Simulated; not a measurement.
**I(V) of Fe(100) / 2 layers LiF / Fe(100)**

How does Fe(100) / 2 layers LiF / Fe(100) conduct as the bias rises, and where does the voltage fall?

Program: an electronic-structure code. Level of theory: plane-wave DFT, PBE+D3(BJ), PAW files, collinear spin; relaxation of a short slab with its lowest layers held; PAW set soft_1, in the first sound run; inputs show where later runs differ. Results are calculated unless marked as measured.

Most raw output is cut from this account.

## 1. Set-up

The cell holds 12 atoms: 8 Fe, 2 F and 2 Li. Its edges and angles: a = 2.866 Å, b = 2.866 Å, c = 31.399 Å, α = 90.0°, β = 90.0°, γ = 90.0°. It derives from LiF and Fe. Vacuum lies along c.

## 2. Relaxing the junction's middle

The distances at the junction aren't known in advance. A short slab of four layers a side finds them cheaply; its lowest layers are held. D3(BJ) dispersion is added in case the barrier binds weakly; it also acts between the metal's atoms, where it tends to overbind.

a

The input, input.yaml:

```yaml
crystal:
  lattice:
    - [2.8665, 0.0, 0.0]
    - [0.0, 2.8665, 0.0]
    - [0.0, 0.0, 31.3986740299]
  atoms:
    - { symbol: Fe, position: [0.5, 0.5, 0.191090872], spin: 3.0 }
    - { symbol: Fe, position: [0.0, 0.0, 0.236737704], spin: 3.0 }
    - { symbol: Fe, position: [0.5, 0.5, 0.2823845361], spin: 3.0 }
    - { symbol: Fe, position: [0.0, 0.0, 0.3280313681], spin: 3.0 }
    - { symbol: F, position: [0.0, 0.0, 0.4203919563] }
    - { symbol: Li, position: [0.5, 0.5, 0.4203919563] }
    - { symbol: F, position: [0.5, 0.5, 0.4840626077] }
    - { symbol: Li, position: [0.0, 0.0, 0.4840626077] }
    - { symbol: Fe, position: [0.5, 0.5, 0.5764231959], spin: 3.0 }
    - { symbol: Fe, position: [0.0, 0.0, 0.6220700279], spin: 3.0 }
    - { symbol: Fe, position: [0.5, 0.5, 0.66771686], spin: 3.0 }
    - { symbol: Fe, position: [0.0, 0.0, 0.713363692], spin: 3.0 }
magnetization:
  spin_polarized: true
kpoints:
  mp_grid: { grid: [9, 9, 1] }
hamiltonian:
  xc: pbe
  dispersion: d3bj
  pseudopotentials: { kind: paw, paw: { folder: soft_1 } }
scf:
  occupations: { method: fermi_dirac, width: 0.1 }
relax:
  f_tol: 0.03
  max_steps: 80
  constraints: [{ sites: [0, 1] }]
output:
  write_potential: true
  write_density: true
  volumetric_format: npy
```

Run with:

```
dft run input.yaml --threads 4 --pin off --max-ram 15360MiB --backend cpu --events-out ev --progress --plain --runs-dir out
```

Wall time 15 min (4 threads of Arm Neoverse V1, shared host); peak memory 1.1 GiB; 59 min of CPU time.

Step by step (22 of 31):

| step | energy less that of the first step (eV) | largest force component (eV/Å) |
| --- | --- | --- |
| 1 | 0.0000 | 4.7201 |
| 2 | -0.0310 | 1.2679 |
| 4 | -0.2277 | 0.8885 |
| 5 | -0.1883 | 0.1739 |
| 7 | -0.1887 | 0.1130 |
| 8 | -0.1854 | 1.4862 |
| 10 | -0.3205 | 0.0969 |
| 11 | -0.3387 | 0.0932 |
| 12 | -0.3655 | 0.0897 |
| 14 | -0.4249 | 0.6358 |
| 15 | -0.4146 | 0.7978 |
| 17 | -0.4533 | 0.5086 |
| 18 | -0.4479 | 4.9447 |
| 20 | -0.4744 | 0.4482 |
| 21 | -0.4896 | 0.1916 |
| 22 | -0.5000 | 0.5012 |
| 24 | -0.5030 | 0.0945 |
| 25 | -0.5033 | 0.0771 |
| 27 | -0.5031 | 0.1150 |
| 28 | -0.5040 | 0.0389 |
| 30 | -0.5040 | 0.0118 |
| 31 | -0.5040 | 0.0118 |

Relaxation steps 5, 7, 8, 15, 18, 27 were tried and not accepted.

The atoms that moved most (Å):

| atom | dx | dy | dz | length |
| --- | --- | --- | --- | --- |
| Fe10 | 0.000 | 0.000 | -1.406 | 1.406 |
| Fe11 | 0.000 | 0.000 | -1.358 | 1.358 |
| Fe12 | 0.000 | 0.000 | -1.350 | 1.350 |
| Fe9 | 0.000 | 0.000 | -1.291 | 1.291 |
| Li6 | 0.000 | 0.000 | -0.714 | 0.714 |
| F7 | 0.000 | 0.000 | -0.691 | 0.691 |
| F5 | 0.000 | 0.000 | -0.649 | 0.649 |
| Li8 | 0.000 | 0.000 | -0.630 | 0.630 |

Numbers from this step:

| Item | Value |
| --- | --- |
| free energy | -37874.0381 eV |
| energy at zero smearing | -37873.8648 eV |
| Fermi energy | 5.520 eV |
| total moment | 21.73 μB |
| absolute magnetization | 22.69 μB |

One spacing between layers goes from 2.90 Å at the start to 2.24 Å. The largest force component on a free atom ends at 0.012 eV/Å, under the tolerance of 0.03, after 31 steps.

## 3. The bias sweep

Bulk layers are now laid under and over the relaxed middle, so that the leads repeat exactly. The density is solved on a 7×7 mesh with one point along the slab's normal, since vacuum closes the cell; the transmission takes a finer 18×18 mesh, because tunnelling weighs small parts of the zone. The current is taken at 300 K, and the energy step of 0.036 eV resolves that Fermi function; the density is filled with the wider smearing of 0.1 eV, which the coarser mesh needs. The outer part of each lead acts as a reservoir.

s

This step: plane-wave DFT, PBE, PAW files, collinear spin; density and current solved under bias between two reservoirs (Landauer), middle relaxed in a short slab, bulk layers laid on; PAW set soft_1.

System of this step: Fe(100) / 2 layers LiF / Fe(100). The cell holds 35 atoms: 31 Fe, 2 F and 2 Li. Its edges and angles: a = 2.866 Å, b = 2.866 Å, c = 61.957 Å, α = 90.0°, β = 90.0°, γ = 90.0°. It derives from LiF and Fe. Regions: left lead, 16 atoms (16 Fe); barrier, 4 atoms (2 F and 2 Li); right lead, 15 atoms (15 Fe). Vacuum lies along c.

The input, input.yaml:

```yaml
crystal:
  lattice:
    - [2.8665, 0.0, 0.0]
    - [0.0, 2.8665, 0.0]
    - [0.0, 0.0, 61.9573066642]
  atoms:
    - { symbol: Fe, position: [0.5, 0.5, 0.1129810248], spin: 3.0 }
    - { symbol: Fe, position: [0.0, 0.0, 0.1361138896], spin: 3.0 }
    - { symbol: Fe, position: [0.5, 0.5, 0.1592467544], spin: 3.0 }
    - { symbol: Fe, position: [0.0, 0.0, 0.1823796193], spin: 3.0 }
    - { symbol: Fe, position: [0.5, 0.5, 0.2055124841], spin: 3.0 }
    - { symbol: Fe, position: [0.0, 0.0, 0.2286453489], spin: 3.0 }
    - { symbol: Fe, position: [0.5, 0.5, 0.2517782137], spin: 3.0 }
    - { symbol: Fe, position: [0.0, 0.0, 0.2749110786], spin: 3.0 }
[... 23 atom lines left out ...]
    - { symbol: Fe, position: [0.0, 0.0, 0.8176203807], spin: 3.0 }
    - { symbol: Fe, position: [0.5, 0.5, 0.8407532456], spin: 3.0 }
    - { symbol: Fe, position: [0.0, 0.0, 0.8638861104], spin: 3.0 }
    - { symbol: Fe, position: [0.5, 0.5, 0.8870189752], spin: 3.0 }
magnetization:
  spin_polarized: true
kpoints:
  mp_grid: { grid: [7, 7, 1] }
hamiltonian:
  xc: pbe
  pseudopotentials: { kind: paw, paw: { folder: soft_1 } }
scf:
  occupations: { method: fermi_dirac, width: 0.1 }
  max_iter: 80
output:
  current_voltage:
    leads: [[5, 7], [28, 30]]
    bias: [0.25, 0.5, 1.0]
    kmesh: [18, 18]
    de: 0.036
    electrode_ends: [15, 20]
  write_potential: true
  write_density: true
  volumetric_format: npy
  elf: true
```

Elapsed: 85 min, on 4 threads; peak memory 6.8 GiB; 5.2 h of CPU time.

Numbers from this step:

```
free energy                               : -140922.4748 eV
energy at zero smearing                   : -140921.9345 eV
Fermi energy                              : 12.32 eV
total moment                              : 73.50 μB
absolute magnetization                    : 77.17 μB
conductance at 0 V                        : 6.23e12 S/m²
conductance at 0 V per cell               : 0.006603 G₀
current at 0.25 V                         : 4.08e-8 A
voltage drop at 0.25 V                    : 0.2497 V
current at 0.5 V                          : 9.44e-8 A
voltage drop at 0.5 V                     : 0.4990 V
current at 1 V                            : 2.00e-7 A
voltage drop at 1 V                       : 0.9979 V
cell area                                 : 8.217 Å²
I/V at the lowest positive bias, per cell : 0.002108 G₀
```

Cell area 8.217 Å². Current through one cell against bias:

| bias (V) | I (nA) | current ampere up (nA) | current_ampere down (nA) |
| --- | --- | --- | --- |
| 0.000 | 0 | 0 | 0 |
| 0.250 | 40.8 | 29.7 | 11.1 |
| 0.500 | 94.4 | 61.8 | 32.6 |
| 1.000 | 200 | 169 | 31.2 |

Curves for up to five of the biases; the window between the two Fermi levels is ±V/2. The transmission per spin, zone mean, spin up by energy, zero at the mean Fermi level; read off at these points:

| energy (eV) | 0 V | 0.25 V | 0.5 V | 1 V |
| --- | --- | --- | --- | --- |
| -0.792 | - | - | - | 0.0109 |
| -0.720 | - | - | - | 0.0212 |
| -0.648 | - | - | - | 0.0101 |
| -0.540 | - | - | 0.00645 | 0.00747 |
| -0.468 | - | - | 0.00545 | 0.00870 |
| -0.396 | - | 0.00460 | 0.00474 | 0.00667 |
| -0.324 | - | 0.00379 | 0.00412 | 0.00579 |
| -0.252 | 0.00453 | 0.00350 | 0.00370 | 0.00414 |
| -0.144 | 0.00338 | 0.00364 | 0.00317 | 0.00414 |
| -0.072 | 0.00322 | 0.00319 | 0.00339 | 0.00378 |
| 0.000 | 0.00302 | 0.00288 | 0.00296 | 0.00348 |
| 0.072 | 0.00292 | 0.00272 | 0.00313 | 0.00324 |
| 0.144 | 0.00274 | 0.00292 | 0.00290 | 0.00323 |
| 0.216 | 0.00370 | 0.00291 | 0.00307 | 0.00456 |
| 0.252 | 0.00288 | 0.00264 | 0.00294 | 0.00371 |
| 0.324 | - | 0.00285 | 0.00298 | 0.00335 |
| 0.396 | - | 0.00282 | 0.00281 | 0.00318 |
| 0.468 | - | - | 0.00329 | 0.00311 |
| 0.540 | - | - | 0.00331 | 0.00307 |
| 0.648 | - | - | - | 0.00290 |
| 0.720 | - | - | - | 0.00319 |
| 0.792 | - | - | - | 0.00320 |

Curves for up to five of the biases; the window between the two Fermi levels is ±V/2. Transmission per spin, zone mean, spin down against energy, zero at the mean Fermi level; read off at these points:

| energy (eV) | 0 V | 0.25 V | 0.5 V | 1 V |
| --- | --- | --- | --- | --- |
| -0.792 | - | - | - | 0.00117 |
| -0.720 | - | - | - | 0.00105 |
| -0.648 | - | - | - | 8.9e-4 |
| -0.612 | - | - | - | 0.00107 |
| -0.540 | - | - | 0.00342 | 8.1e-4 |
| -0.468 | - | - | 0.00571 | 0.00199 |
| -0.396 | - | 0.00384 | 0.00602 | 0.00147 |
| -0.360 | - | 0.00354 | 0.00362 | 8.2e-4 |
| -0.288 | 0.00287 | 0.00314 | 0.00383 | 9.3e-4 |
| -0.216 | 0.00312 | 0.00215 | 0.00278 | 5.6e-4 |
| -0.144 | 0.00277 | 0.00188 | 0.00140 | 4.6e-4 |
| -0.108 | 0.00216 | 0.00479 | 5.3e-4 | 3.2e-4 |
| -0.036 | 0.00285 | 0.00130 | 3.6e-4 | 2.0e-4 |
| 0.000 | 0.0183 | 0.00112 | 2.6e-4 | 2.4e-4 |
| 0.036 | 0.00696 | 4.6e-4 | 2.4e-4 | 1.4e-4 |
| 0.072 | 0.0294 | 4.0e-4 | 2.3e-4 | 1.3e-4 |
| 0.108 | 0.00655 | 3.3e-4 | 2.0e-4 | 1.5e-4 |
| 0.144 | 9.5e-4 | 2.7e-4 | 1.2e-4 | 1.5e-4 |
| 0.216 | 2.0e-4 | 4.9e-4 | 9.8e-5 | 1.4e-4 |
| 0.288 | 1.8e-4 | 7.6e-5 | 9.0e-5 | 1.4e-4 |
| 0.360 | - | 1.1e-4 | 5.2e-4 | 1.4e-4 |
| 0.396 | - | 1.1e-4 | 6.5e-5 | 1.2e-4 |
| 0.468 | - | - | 8.3e-5 | 2.6e-4 |
| 0.540 | - | - | 1.1e-4 | 3.3e-4 |
| 0.612 | - | - | - | 7.6e-4 |
| 0.648 | - | - | - | 1.6e-4 |
| 0.720 | - | - | - | 3.0e-4 |
| 0.792 | - | - | - | 6.9e-4 |

Table of open channels of the leads at 0 V, zone mean by energy, zero at the Fermi level:

| energy (eV) | channels left up | channels_left down | channels right up | channels_right down |
| --- | --- | --- | --- | --- |
| -0.288 | 2.19 | 1.19 | 2.19 | 1.23 |
| -0.252 | 2.20 | 1.13 | 2.20 | 1.14 |
| -0.216 | 2.17 | 1.12 | 2.17 | 1.10 |
| -0.180 | 2.20 | 1.04 | 2.20 | 1.06 |
| -0.144 | 2.18 | 1.03 | 2.18 | 1.03 |
| -0.108 | 2.10 | 0.994 | 2.10 | 0.981 |
| -0.072 | 2.07 | 0.969 | 2.06 | 0.981 |
| -0.036 | 2.07 | 0.858 | 2.06 | 0.870 |
| 0.000 | 1.93 | 0.883 | 1.93 | 0.870 |
| 0.036 | 1.91 | 0.870 | 1.91 | 0.870 |
| 0.072 | 1.76 | 0.815 | 1.76 | 0.815 |
| 0.108 | 1.54 | 0.796 | 1.54 | 0.821 |
| 0.144 | 1.44 | 0.846 | 1.44 | 0.821 |
| 0.180 | 1.23 | 0.883 | 1.23 | 0.883 |
| 0.216 | 1.21 | 0.907 | 1.21 | 0.907 |
| 0.252 | 1.13 | 0.858 | 1.13 | 0.858 |
| 0.288 | 1.10 | 0.895 | 1.10 | 0.895 |

Hartree potential energy less that at 0 V, planar mean against z:

| z (Å) | 0.25 V (eV) | 0.5 V (eV) | 1 V (eV) |
| --- | --- | --- | --- |
| 0.0 | -0.00296 | -0.00576 | -0.0109 |
| 2.5 | 0.0568 | 0.114 | 0.228 |
| 5.0 | 0.112 | 0.225 | 0.449 |
| 7.5 | 0.122 | 0.244 | 0.488 |
| 10.0 | 0.122 | 0.244 | 0.488 |
| 12.5 | 0.122 | 0.244 | 0.488 |
| 15.0 | 0.122 | 0.244 | 0.487 |
| 17.5 | 0.121 | 0.243 | 0.485 |
| 20.0 | 0.122 | 0.243 | 0.486 |
| 22.5 | 0.122 | 0.243 | 0.487 |
| 25.0 | 0.122 | 0.243 | 0.485 |
| 27.5 | 0.122 | 0.243 | 0.486 |
| 30.0 | 0.0841 | 0.168 | 0.337 |
| 32.5 | -0.0482 | -0.0957 | -0.192 |
| 35.0 | -0.129 | -0.257 | -0.516 |
| 37.5 | -0.128 | -0.255 | -0.511 |
| 40.0 | -0.128 | -0.256 | -0.512 |
| 42.5 | -0.128 | -0.256 | -0.512 |
| 45.0 | -0.128 | -0.256 | -0.511 |
| 47.5 | -0.128 | -0.256 | -0.512 |
| 50.0 | -0.128 | -0.256 | -0.512 |
| 52.5 | -0.128 | -0.256 | -0.512 |
| 55.0 | -0.128 | -0.256 | -0.513 |
| 57.5 | -0.108 | -0.216 | -0.430 |
| 60.0 | -0.0498 | -0.0995 | -0.198 |

Spin density in the ca plane at fractional y = 0.500, with atoms of Fe and Li and F within 0.2 Å of it.

Ten even steps from '0' (0.0 e/Å³) to '9' (4.9 e/Å³), each cell a mean:
```
00000000000000000000000000000000000000000000
00000000000000000000000000000000000000000000
00013200000132000000000000000000024200000330
00037510000386100000000000000000159510002772
00025400000254100000000000000000047300001551
00001100000011000000000000000000011000000110
00000000000000000000000000000000000000000000
00000000000000000000000000000000000000000000
```
Columns run along c (16.0 Å, from fractional 0.37 to 0.62 of the cell), rows up along a (2.9 Å). Atoms in or near the plane, at fractional coordinates: Fe at (0.39, 0.50), Fe at (0.44, 0.50), Li at (0.50, 0.50), F at (0.53, 0.50), Fe at (0.57, 0.50), Fe at (0.61, 0.50).

Valence density in the ca plane at fractional y = 0.500, with atoms of Fe and Li and F within 0.2 Å of it. It is the smooth field of the valence electrons, not physical close to the nuclei.

Ten steps, logarithmic in the rise over the least value, from '0' (0 e/Å³) to '9' (25 e/Å³), each cell a mean:
```
11111111000000000000000011111111111111111111
11233211000000000122200123321112332111123321
12577521000014300356421268731114785211147752
12799621000047611478631389951125997311269972
12699621000036511367521379841125897311258962
11355311000001100234310146521112554211135531
11112111000000000011100012111111121111111211
11111111000000000000000001111111111111111111
```
Columns run along c (16.0 Å, from fractional 0.42 to 0.68 of the cell), rows up along a (2.9 Å). Atoms in or near the plane, at fractional coordinates: Fe at (0.44, 0.50), Li at (0.50, 0.50), F at (0.53, 0.50), Fe at (0.57, 0.50), Fe at (0.61, 0.50), Fe at (0.66, 0.50).

Electrostatic potential energy in the ca plane at fractional y = 0.500, with atoms of Fe and Li and F within 0.2 Å of it. With pseudopotentials it is smooth inside the atoms' cores, unlike the true potential.

Values in eV, 5 rows by 16 columns, each cell a mean:
```
 14   8  12  13   8  12  14  13  12  14  14  13   7  13  12   8
 11 -29  -4  10 -30  -1  14   6  -3   6  -8   5 -32   4  -4 -29
  8 -40 -13   6 -42  -9  14   0 -16  -3 -24  -1 -43  -3 -13 -40
 12 -15   3  12 -17   5  14   9   4  10   3   8 -18   8   3 -16
 14  12  13  14  12  13  13  13  13  14  13  13  12  13  13  12
```
Columns run along c (16.0 Å, from fractional 0.37 to 0.62 of the cell; values clipped at the 3rd and 97th percentile), rows up along a (2.9 Å). Atoms in or near the plane, at fractional coordinates: Fe at (0.39, 0.50), Fe at (0.44, 0.50), Li at (0.50, 0.50), F at (0.53, 0.50), Fe at (0.57, 0.50), Fe at (0.61, 0.50).

The biased cycles converged, and the potential of a lead differs from one period to the next by at most 46 meV, within some hundredths of an eV as wanted.

By hand: at 1 V the transmission averages 0.00258 per spin between −V/2 and V/2, so I ≈ G0 T V = 7.748×10⁻⁵ S × 0.00258 × 1 V = 2.0e-7 A, against 2.0e-7 A from the program's sum.

## 4. Slope of the curve

n

This step: plane-wave DFT, PBE, PAW files, collinear spin; density and current solved under bias between two reservoirs (Landauer), differences of the sweep; PAW set soft_1.

Table of dI/dV by differences by bias:

| bias (V) | dI/dV by differences (G0 a cell) |
| --- | --- |
| 0.125 | 0.00211 |
| 0.375 | 0.00276 |
| 0.750 | 0.00272 |

(Part 1 of 2 ends here.)

[Logs are printed without paths, hosts, clocks, repeated set-up lines and the standing remarks that a program may print on its own settings, such as how far it seeks lower states.]

[Hosts, paths, dates, database ids (printed as entryN), source tags and the programs' standing remarks are cut or masked in the printed files.]
